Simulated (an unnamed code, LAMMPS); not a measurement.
# Rapidly quenched Fe84P16 (at. %) (62 atoms): cheaper and dearer calculations compared, part 2 of 3

Aim: see how far forces, energy and pressure of rapidly quenched Fe84P16 (at. %) (62 atoms) move when the settings change, and what each change costs. A setting counts as converged where the r.m.s. difference of forces stays under 1 % of the r.m.s. force.

unnamed code; Kohn-Sham DFT, PBE, PAW (set soft_2), plane waves.

The cell: 52 Fe and 10 P. The quench rate of 50 K/ps is many orders above laboratory rates. The starting topology of bonds comes from the classical model.

So far. Step 3 (Plane-wave single point): The r.m.s. force component of 0.58 eV/Å and the pressure of -4.5 GPa set the scale for the differences below.

## Step 4: Functional PBEsol

PBEsol restores the gradient expansion of exchange for slowly varying densities and usually gives shorter bonds in solids than PBE.

This step: Kohn-Sham DFT, PBEsol, PAW (set soft_2), plane waves (unnamed code).

input.yaml

```yaml
crystal:
  lattice:
    - [9.36693, 0.0, 0.0]
    - [0.0, 9.36693, 0.0]
    - [0.0, 0.0, 9.36693]
  atoms:
    [... the 62 atom lines of step 3 ...]
magnetization:
  spin_polarized: true
kpoints:
  mp_grid: { grid: [2, 2, 2] }
hamiltonian:
  xc: pbesol
scf:
  occupations: { method: methfessel_paxton, width: 0.15 }
  lower_state_search: "off"
output:
  forces: true
  stress: true
  populations: intrinsic
  dos:
    method: { smearing: { sigma: 0.1 } }
    de: 0.1
    projected: { site_lists: { Fe: [Fe], P: [P] } }
  eigenvalues: true
```

Command:

```
$ dft run input.yaml --threads 8 --pin off --max-ram 15872MiB --backend cpu --events-out ev --progress --plain --runs-dir out
```

Numbers of over 12 decimals in the logs are rounded to 6 here.

The program printed:

```text
[...]
Crystal: 62 atoms, lattice volume = 821.849 Å³
Basis set: ecut = 420 eV, 15967 PW (Γ), exchange–correlation on 128×128×128 points (8 copies of the dense FFT grid, shifted against one another)
Bands: 598, of which v1, the nominal top of the filled ones, is band 441 counted from 1 (440 counted from 0)
Symmetry: 1 space group operations
[...]
k-points: 8
[...]
Starting moments: Σ|m| = 114.4 μB on 52 of 62 sites
[...]
SCF iter   1: F=—  HF=-238743.236522 eV  |F-HF|=—  |Δ(HF+E_count)|=         —  Δρ=6.57e-2 (↑3.53e-2 ↓6.57e-2)  dr2=3.27e2  dr2_m=5.84e0  M=107.210 μB ∫|m|=110.573 μB  β_m=0.30  ethr=3.10e-3  ⟨swp⟩=5.1  Hψ=32933  notcnv=0  defer=383
[...]
SCF iter   3: F=—  HF=-238739.645759 eV  |F-HF|=—  |Δ(HF+E_count)|=    4.93e0  S|Δr|=    0.00e0  Δρ=6.96e-2 (↑4.15e-2 ↓6.96e-2)  dr2=2.90e2  dr2_m=4.29e0  M=106.671 μB ∫|m|=111.406 μB  β_m=0.30  ethr=3.10e-3  ⟨swp⟩=3.3  Hψ=23827  notcnv=0  defer=1422
[...]
SCF iter  12: F=—  HF=-238728.517572 eV  |F-HF|=—  |Δ(HF+E_count)|=   2.79e-2  S|Δr|=    0.00e0  Δρ=6.17e-3 (↑5.85e-3 ↓6.17e-3)  dr2=4.00e-2  dr2_m=2.66e-1  M=112.194 μB ∫|m|=119.023 μB  β_m=0.30  ethr=2.80e-5  ⟨swp⟩=1.1  Hψ=8171  notcnv=0  defer=1409
[...]
spin-set hold released at iteration 12 (site moments contracting): the magnetisation degrees of freedom join the quasi-Newton model from the next iteration; the mixer history was flushed
SCF iter  13: F=—  HF=-238728.545828 eV  |F-HF|=—  |Δ(HF+E_count)|=   2.83e-2  S|Δr|=    0.00e0  Δρ=5.60e-3 (↑5.11e-3 ↓5.60e-3)  dr2=8.64e-2  dr2_m=2.03e-1  M=112.535 μB ∫|m|=119.463 μB  β_m=0.65  ethr=4.53e-6  ⟨swp⟩=1.9  Hψ=11140  notcnv=0  defer=1409
SCF iter  14: F=—  HF=-238728.629574 eV  |F-HF|=—  |Δ(HF+E_count)|=   8.37e-2  S|Δr|=    0.00e0  Δρ=7.15e-3 (↑6.37e-3 ↓7.15e-3)  dr2=1.41e0  dr2_m=1.05e-1  M=113.104 μB ∫|m|=120.192 μB  β_m=0.28  ethr=4.53e-6  ⟨swp⟩=2.0  Hψ=15699  notcnv=0  defer=1409  recentre
[...]
SCF iter  45: F=—  HF=-238728.623290 eV  |F-HF|=—  |Δ(HF+E_count)|=   3.00e-9  S|Δr|=    0.00e0  Δρ=2.81e-6 (↑1.69e-6 ↓2.81e-6)  dr2=1.82e-7  dr2_m=6.82e-9  M=115.100 μB ∫|m|=122.542 μB  β_m=0.31  ethr=1.50e-11  ⟨swp⟩=2.0  Hψ=10011  notcnv=0
SCF iter  46: F=-238728.623290 eV  HF=-238728.623290 eV  |F-HF|=9.15e-8  |Δ(HF+E_count)|=   2.85e-9  S|Δr|=    0.00e0  Δρ=2.01e-6 (↑1.24e-6 ↓2.01e-6)  dr2=9.44e-8  dr2_m=3.49e-9  M=115.100 μB ∫|m|=122.543 μB  ethr=1.13e-11  ⟨swp⟩=1.6  Hψ=19966  notcnv=0
SCF 1 converged in 46 iterations: F = -238728.623290 eV  dr2 = 9.44e-8
[...]
SCF converged after 46 iterations
Magnetization: 115.1005 μB (498.5502 up, 383.4498 down)
Absolute magnetization: 122.5534 μB (∫|ρ↑−ρ↓|, with the PAW one-centre terms)
[...]
Per-site moments (μB) at R_I (Å): [(2.052426, 0.917256), (2.079809, 0.892633), (2.447946, 0.995988), (2.273842, 0.920927), (2.209763, 0.940999), [...]
Free energy (F): -238728.623290 eV
[...]
Internal energy: -238728.638054 eV  (E = F + TS)
E sigma→0 (E₀):  -238728.626981 eV
Entropy (-TS):   0.014764 eV (0.238 meV/atom)
Fermi energy:    14.731170 eV
[...]
Σ components = -238728.623290   (vs F -238728.623290, Δ=0.00e0)
--- Forces (eV/Å), atoms counted from 1 ---
  atom   1  Fe     0.94371796     0.31185285     0.93186727
  atom   2  Fe    -0.20882720     0.09232716    -0.19660296
  atom   3  Fe    -0.44185453     0.08186208     0.33304243
  atom   4  Fe    -0.22176487     0.55823799     1.46926676
[...]
atom  62  P      0.22710549     0.03293210     0.12145569
  max |Σ_I F_I| component: 4.87e-5 eV/Å
--- Stress (GPa, compression-positive) ---
      -12.603161      -0.800646       0.304178
       -0.800646     -12.132560      -0.759294
        0.304178      -0.759294     -11.307831
  P = ⅓ Tr σ = -12.0145 GPa (-120.145 kbar)
--- Band table (eV; the first three rows and the last of 16) ---
[...]
--- intrinsic populations: 62 sites ---
  site symbol       q [e]    m [muB]
     0     Fe     15.9762     2.1212
     1     Fe     15.9598     2.1208
     2     Fe     15.8243     2.4384
[...]
61      P      5.4136    -0.1520
  spilling = 0.000000 (of n_electrons = 882.000000)
```

Elapsed: 4.3 min, on 8 threads of Intel Xeon Platinum 8488C (Sapphire Rapids), shared host; peak memory 11 GiB.

Forces differ from the reference by 80 meV/Å r.m.s., 14 % of their size; the pressure by -7.5 GPa.

## Step 5: Cutoff 300 eV

A lower cutoff means fewer plane waves; the question is what that does to the forces. It goes from 420 to 300 eV.

This step: Kohn-Sham DFT, PBE, PAW (set soft_2), plane waves (unnamed code).

input.yaml, the sections that differ from step 4:

```yaml
hamiltonian:
  xc: pbe
output:
  forces: true
  stress: true
  populations: true
  dos:
    method: { smearing: { sigma: 0.15 } }
    de: 0.1
    projected: { site_lists: { Fe: [Fe], P: [P] } }
  eigenvalues: true
basis:
  ecutwfc: "300 eV"
# crystal, magnetization, kpoints, scf: as in step 4
```

The program printed:

```text
Warning: basis.ecutwfc = 300 eV is below the records' recommended 420 eV, and the density's cutoff is lower with it unless basis.ecutrho_ratio is high enough to keep the records' density cutoff: compare with a run at a higher cutoff
[...]
Crystal: 62 atoms, lattice volume = 821.849 Å³
Basis set: ecut = 300 eV, 9771 PW (Γ), exchange–correlation on 108×108×108 points (8 copies of the dense FFT grid, shifted against one another)
Bands: 598, of which v1, the nominal top of the filled ones, is band 441 counted from 1 (440 counted from 0)
Symmetry: 1 space group operations
[...]
k-points: 8
[...]
Starting moments: Σ|m| = 114.4 μB on 52 of 62 sites
[...]
SCF iter   1: F=—  HF=-240523.008357 eV  |F-HF|=—  |Δ(HF+E_count)|=         —  Δρ=6.56e-2 (↑3.73e-2 ↓6.56e-2)  dr2=3.27e2  dr2_m=6.72e0  M=108.327 μB ∫|m|=111.746 μB  β_m=0.30  ethr=3.10e-3  ⟨swp⟩=5.0  Hψ=31484  notcnv=0  defer=463
[...]
SCF iter  42: F=-240511.824856 eV  HF=-240511.824856 eV  |F-HF|=5.89e-8  |Δ(HF+E_count)|=   2.04e-8  S|Δr|=    0.00e0  Δρ=1.81e-6 (↑1.33e-6 ↓1.81e-6)  dr2=6.35e-8  dr2_m=7.16e-9  M=117.588 μB ∫|m|=126.020 μB  ethr=1.13e-11  ⟨swp⟩=1.0  Hψ=22264  notcnv=0
SCF 1 converged in 42 iterations: F = -240511.824856 eV  dr2 = 6.35e-8
[...]
SCF converged after 42 iterations
Magnetization: 117.5883 μB (499.7942 up, 382.2058 down)
Absolute magnetization: 126.0338 μB (∫|ρ↑−ρ↓|, with the PAW one-centre terms)
[...]
Per-site moments (μB) at R_I (Å): [(2.170017, 0.917256), (2.133193, 0.892633), (2.472035, 0.995988), (2.339050, 0.920927), (2.296021, 0.940999), (2.446293, [...]
Free energy (F): -240511.824856 eV
[...]
Internal energy: -240511.832923 eV  (E = F + TS)
E sigma→0 (E₀):  -240511.826873 eV
Entropy (-TS):   0.008067 eV (0.130 meV/atom)
Fermi energy:    14.849899 eV
[...]
--- Forces (eV/Å), atoms counted from 1 ---
  atom   1  Fe     1.18181678     0.30709840     1.18238066
  atom   2  Fe    -0.18913635     0.20448890    -0.36528311
  atom   3  Fe    -0.58790001     0.12987748     0.48321214
  atom   4  Fe    -0.24354792     0.80643027     1.96422185
  atom   5  Fe     0.30960092     0.86752209     1.04046383
  atom   6  Fe     0.41823209     0.49810271    -0.23044764
  atom   7  Fe     1.06257385     0.34319577    -0.09684181
  atom   8  Fe    -0.34387553     0.86078857     0.15581437
  atom   9  Fe    -0.67168217    -0.20980840    -0.76867686
  atom  10  Fe    -0.28689719    -1.12202027    -0.68135114
  atom  11  Fe    -0.96543543     0.87993780     0.63963899
  atom  12  Fe     0.23604061    -0.44073939    -0.99994476
  atom  13  Fe    -0.21734434    -0.54665966     0.61487612
  atom  14  Fe     0.01969083    -0.39222735    -0.21688229
[...]
atom  61  P      0.21286799     0.06331136    -0.11387036
  atom  62  P      0.32433761    -0.27963534     0.18011518
  max |Σ_I F_I| component: 3.38e-5 eV/Å
--- Stress (GPa, compression-positive) ---
       -2.803231      -0.720216       0.118701
       -0.720215      -2.098855      -0.711662
        0.118701      -0.711662      -1.111178
  P = ⅓ Tr σ = -2.0044 GPa (-20.044 kbar)
--- Band table (eV; the first three rows and the last of 16) ---
[...]
--- Löwdin populations: 62 sites ---
  site symbol       q [e]    m [muB]
     0     Fe     15.7993     2.2593
     1     Fe     15.7661     2.2128
     2     Fe     15.6496     2.5154
[...]
61      P      5.3245    -0.1492
  spilling = 0.011963 (of n_electrons = 882.000000)
```

Run time: 2.7 min. Hardware: 8 threads; peak memory 11 GiB.

The program notes that the cutoff lies under the one recommended for these potentials.

Forces differ from the reference by 87 meV/Å r.m.s., 15 % of their size, far over a tolerance of 1 %; the energy by +331 meV/atom and the pressure by +2.5 GPa. The setting is coarser than the default on purpose.

## Step 6: Cutoff 600 eV

The basis is enlarged, to see how much basis error the reference still holds. It goes from 420 to 600 eV.

Changes to input.yaml since step 5:

```diff
@@ -26,2 +26,2 @@
 basis:
-  ecutwfc: "300 eV"
+  ecutwfc: "600 eV"
```

The program printed:

```text
[...]
Crystal: 62 atoms, lattice volume = 821.849 Å³
Basis set: ecut = 600 eV, 27369 PW (Γ), exchange–correlation on 150×150×150 points (8 copies of the dense FFT grid, shifted against one another)
Bands: 598, of which v1, the nominal top of the filled ones, is band 441 counted from 1 (440 counted from 0)
Symmetry: 1 space group operations
[...]
k-points: 8
[...]
Starting moments: Σ|m| = 114.4 μB on 52 of 62 sites
[...]
SCF iter   1: F=—  HF=-240544.751222 eV  |F-HF|=—  |Δ(HF+E_count)|=         —  Δρ=6.51e-2 (↑3.65e-2 ↓6.51e-2)  dr2=3.30e2  dr2_m=6.51e0  M=108.148 μB ∫|m|=111.626 μB  β_m=0.30  ethr=3.10e-3  ⟨swp⟩=5.2  Hψ=33084  notcnv=0  defer=350
[...]
SCF iter   3: F=—  HF=-240541.796916 eV  |F-HF|=—  |Δ(HF+E_count)|=    4.79e0  S|Δr|=    0.00e0  Δρ=6.82e-2 (↑3.98e-2 ↓6.82e-2)  dr2=2.69e2  dr2_m=4.67e0  M=107.685 μB ∫|m|=112.689 μB  β_m=0.30  ethr=3.10e-3  ⟨swp⟩=3.6  Hψ=23157  notcnv=0  defer=1423
[...]
SCF iter  10: F=—  HF=-240532.278298 eV  |F-HF|=—  |Δ(HF+E_count)|=   1.44e-1  S|Δr|=    0.00e0  Δρ=4.92e-3 (↑4.92e-3 ↓4.83e-3)  dr2=2.58e-1  dr2_m=1.26e-1  M=112.741 μB ∫|m|=120.502 μB  β_m=0.30  ethr=3.02e-5  ⟨swp⟩=1.9  Hψ=10531  notcnv=0  defer=1399
[...]
SCF iter  12: F=—  HF=-240532.537453 eV  |F-HF|=—  |Δ(HF+E_count)|=   1.52e-1  S|Δr|=    0.00e0  Δρ=1.02e-2 (↑8.39e-3 ↓1.02e-2)  dr2=2.79e0  dr2_m=1.21e-1  M=113.556 μB ∫|m|=121.503 μB  β_m=0.06  ethr=2.93e-5  ⟨swp⟩=2.4  Hψ=16169  notcnv=0  defer=1399  recentre
[...]
SCF iter  47: F=—  HF=-240532.527157 eV  |F-HF|=—  |Δ(HF+E_count)|=   2.96e-8  S|Δr|=    0.00e0  Δρ=4.89e-6 (↑3.30e-6 ↓4.89e-6)  dr2=6.13e-7  dr2_m=1.44e-8  M=116.235 μB ∫|m|=124.641 μB  β_m=0.21  ethr=3.98e-11  ⟨swp⟩=2.0  Hψ=13173  notcnv=0  defer=1396
SCF iter  48: F=-240532.527157 eV  HF=-240532.527157 eV  |F-HF|=1.35e-8  |Δ(HF+E_count)|=   2.48e-8  S|Δr|=    0.00e0  Δρ=1.04e-6 (↑1.04e-6 ↓9.45e-7)  dr2=1.86e-8  dr2_m=3.96e-9  M=116.234 μB ∫|m|=124.641 μB  ethr=1.13e-11  ⟨swp⟩=10.2  Hψ=43003  notcnv=0
SCF 1 converged in 48 iterations: F = -240532.527157 eV  dr2 = 1.86e-8
[...]
SCF converged after 48 iterations
Magnetization: 116.2344 μB (499.1172 up, 382.8828 down)
Absolute magnetization: 124.6532 μB (∫|ρ↑−ρ↓|, with the PAW one-centre terms)
[...]
Per-site moments (μB) at R_I (Å): [(2.107182, 0.917256), (2.110197, 0.892633), (2.460511, 0.995988), (2.297048, 0.920927), (2.247350, 0.940999), [...]
Free energy (F): -240532.527157 eV
[...]
Internal energy: -240532.540070 eV  (E = F + TS)
E sigma→0 (E₀):  -240532.530385 eV
Entropy (-TS):   0.012914 eV (0.208 meV/atom)
Fermi energy:    14.882933 eV
[...]
Σ components = -240532.527157   (vs F -240532.527157, Δ=0.00e0)
--- Forces (eV/Å), atoms counted from 1 ---
  atom   1  Fe     1.03060995     0.31450034     1.02739022
  atom   2  Fe    -0.19085337     0.17263401    -0.26835638
  atom   3  Fe    -0.49589583     0.08874591     0.47539745
  atom   4  Fe    -0.21058898     0.66576832     1.67993415
[...]
atom  62  P      0.30081428    -0.16822939     0.14634342
  max |Σ_I F_I| component: 1.64e-5 eV/Å
--- Stress (GPa, compression-positive) ---
       -5.096688      -0.793979       0.241606
       -0.793979      -4.603483      -0.746770
        0.241605      -0.746770      -3.765342
  P = ⅓ Tr σ = -4.4885 GPa (-44.885 kbar)
--- Band table (eV; the first three rows and the last of 16) ---
[...]
--- Löwdin populations: 62 sites ---
  site symbol       q [e]    m [muB]
     0     Fe     15.7902     2.1986
     1     Fe     15.7543     2.1953
     2     Fe     15.6384     2.5090
[...]
61      P      5.3246    -0.1522
  spilling = 0.012564 (of n_electrons = 882.000000)
```

The job ended after 8 min (8 threads; peak memory 12 GiB).

Forces differ from the reference by 0.68 meV/Å r.m.s., 0.12 % of their size, well within a tolerance of 1 %; the energy by -2.9 meV/atom. It took 8 min and 48 cycles; the reference's time can't be set against it, since the two runs asked for unlike analyses.

## Step 7: Functional revPBE

This functional strengthens the gradient correction of exchange, which tends to weaken binding against PBE.

This step: Kohn-Sham DFT, revPBE, PAW (set soft_2), plane waves (unnamed code).

Changes to input.yaml since step 6:

```diff
@@ -12,3 +12,3 @@
 hamiltonian:
-  xc: pbe
+  xc: revpbe
 scf:
@@ -21,3 +21,3 @@
   dos:
-    method: { smearing: { sigma: 0.15 } }
+    method: { smearing: { sigma: 0.1 } }
     de: 0.1
@@ -25,3 +25 @@
   eigenvalues: true
-basis:
-  ecutwfc: "600 eV"
```

The program printed:

```text
[...]
Crystal: 62 atoms, lattice volume = 821.849 Å³
Basis set: ecut = 420 eV, 15967 PW (Γ), exchange–correlation on 128×128×128 points (8 copies of the dense FFT grid, shifted against one another)
Bands: 598, of which v1, the nominal top of the filled ones, is band 441 counted from 1 (440 counted from 0)
Symmetry: 1 space group operations
[...]
k-points: 8
[...]
Starting moments: Σ|m| = 114.4 μB on 52 of 62 sites
[...]
SCF iter   1: F=—  HF=-240744.221751 eV  |F-HF|=—  |Δ(HF+E_count)|=         —  Δρ=6.53e-2 (↑3.75e-2 ↓6.53e-2)  dr2=3.30e2  dr2_m=6.85e0  M=108.831 μB ∫|m|=112.322 μB  β_m=0.30  ethr=3.10e-3  ⟨swp⟩=5.2  Hψ=32866  notcnv=0  defer=325
[...]
SCF iter   3: F=—  HF=-240741.845186 eV  |F-HF|=—  |Δ(HF+E_count)|=    4.50e0  S|Δr|=    0.00e0  Δρ=6.78e-2 (↑3.91e-2 ↓6.78e-2)  dr2=2.59e2  dr2_m=4.99e0  M=108.737 μB ∫|m|=113.873 μB  β_m=0.30  ethr=3.10e-3  ⟨swp⟩=3.3  Hψ=23143  notcnv=0  defer=1423
[...]
SCF iter  15: F=—  HF=-240733.435576 eV  |F-HF|=—  |Δ(HF+E_count)|=   2.18e-2  S|Δr|=    0.00e0  Δρ=2.76e-3 (↑2.50e-3 ↓2.76e-3)  dr2=2.16e-2  dr2_m=4.90e-2  M=116.419 μB ∫|m|=125.097 μB  β_m=0.30  ethr=1.48e-6  ⟨swp⟩=2.0  Hψ=11912  notcnv=0  defer=1397
[...]
SCF iter  17: F=—  HF=-240733.494419 eV  |F-HF|=—  |Δ(HF+E_count)|=   4.41e-2  S|Δr|=    0.00e0  Δρ=5.58e-3 (↑3.87e-3 ↓5.58e-3)  dr2=8.25e-1  dr2_m=3.53e-2  M=116.913 μB ∫|m|=125.697 μB  β_m=0.14  ethr=1.48e-6  ⟨swp⟩=2.2  Hψ=16751  notcnv=0  defer=1391  recentre
[...]
SCF iter  44: F=—  HF=-240733.486486 eV  |F-HF|=—  |Δ(HF+E_count)|=   1.30e-8  S|Δr|=    0.00e0  Δρ=4.05e-6 (↑2.56e-6 ↓4.05e-6)  dr2=3.24e-7  dr2_m=3.12e-8  M=118.362 μB ∫|m|=127.346 μB  β_m=0.22  ethr=1.86e-11  ⟨swp⟩=2.0  Hψ=14146  notcnv=0  defer=1398
SCF iter  45: F=-240733.486486 eV  HF=-240733.486486 eV  |F-HF|=3.26e-8  |Δ(HF+E_count)|=   8.21e-9  S|Δr|=    0.00e0  Δρ=1.71e-6 (↑1.59e-6 ↓1.71e-6)  dr2=4.39e-8  dr2_m=1.26e-8  M=118.363 μB ∫|m|=127.347 μB  ethr=1.13e-11  ⟨swp⟩=10.1  Hψ=42606  notcnv=0
SCF 1 converged in 45 iterations: F = -240733.486486 eV  dr2 = 4.39e-8
[...]
SCF converged after 45 iterations
Magnetization: 118.3627 μB (500.1813 up, 381.8187 down)
Absolute magnetization: 127.3603 μB (∫|ρ↑−ρ↓|, with the PAW one-centre terms)
[...]
Per-site moments (μB) at R_I (Å): [(2.190044, 0.917256), (2.149033, 0.892633), (2.491836, 0.995988), (2.344118, 0.920927), (2.318275, 0.940999), (2.464002, [...]
Free energy (F): -240733.486486 eV
[...]
Internal energy: -240733.492474 eV  (E = F + TS)
E sigma→0 (E₀):  -240733.487983 eV
Entropy (-TS):   0.005988 eV (0.097 meV/atom)
Fermi energy:    14.987323 eV
[...]
Σ components = -240733.486486   (vs F -240733.486486, Δ=0.00e0)
--- Forces (eV/Å), atoms counted from 1 ---
  atom   1  Fe     1.08669327     0.28033891     1.12299872
  atom   2  Fe    -0.19302074     0.20789872    -0.29114072
  atom   3  Fe    -0.53745640     0.08523543     0.52931314
  atom   4  Fe    -0.21040594     0.72215165     1.82136127
[...]
atom  62  P      0.34552501    -0.27371608     0.17587754
  max |Σ_I F_I| component: 1.89e-5 eV/Å
--- Stress (GPa, compression-positive) ---
       -1.348943      -0.781807       0.231020
       -0.781807      -0.852393      -0.735333
        0.231020      -0.735333       0.033532
  P = ⅓ Tr σ = -0.7226 GPa (-7.226 kbar)
--- Band table (eV; the first three rows and the last of 16) ---
[...]
--- Löwdin populations: 62 sites ---
  site symbol       q [e]    m [muB]
     0     Fe     15.7863     2.2837
     1     Fe     15.7510     2.2328
     2     Fe     15.6343     2.5380
[...]
61      P      5.3370    -0.1535
  spilling = 0.012675 (of n_electrons = 882.000000)
```

It took 4.3 min on 8 threads; peak memory 11 GiB.

Forces differ from the reference by 50 meV/Å r.m.s., 8.7 % of their size; the pressure by +3.8 GPa.

## Step 8: The ladder side by side

Differences are against the plane-wave reference (Kohn-Sham DFT, PBE, PAW (set soft_2), plane waves), whose r.m.s. force component is 0.576 eV/Å. Energies are set beside the reference only for runs with its functional, potentials and electron count. The program adds a Pulay correction for the finite basis to its stress, so pressure follows the cutoff otherwise than in a code without one. Times are for 8 threads of Intel Xeon Platinum 8488C (Sapphire Rapids), shared host. The reference's time includes ELF and grids, which some other runs skip.

| run | Δ force, r.m.s. (meV/Å) | share of r.m.s. force (%) | Δ energy (meV/atom) | Δ pressure (GPa) | cycles | time | host memory (GiB) | moment (μB) |
| --- | --- | --- | --- | --- | --- | --- | --- | --- |
| reference | - | - | - | - | 49 | 5 min | 11 | 116.2 |
| functional PBEsol | 80.4 | 13.9 | - | -7.54 | 46 | 4.3 min | 11 | 115.1 |
| cutoff 300 eV | 86.7 | 15.0 | 331 | 2.48 | 42 | 2.7 min | 11 | 117.6 |
| cutoff 600 eV | 0.675 | 0.117 | -2.87 | -0.0091 | 48 | 8 min | 12 | 116.2 |
| functional revPBE | 49.9 | 8.66 | - | 3.76 | 45 | 4.3 min | 11 | 118.4 |

(Continued in part 3 of 3.)

[Logs are printed without paths, hosts, clocks, repeated set-up lines and the standing remarks that a program may print on its own settings, such as how far it seeks lower states.]

[Hosts, paths, dates, database ids (printed as entryN), source tags and the programs' standing remarks are cut or masked in the printed files.]
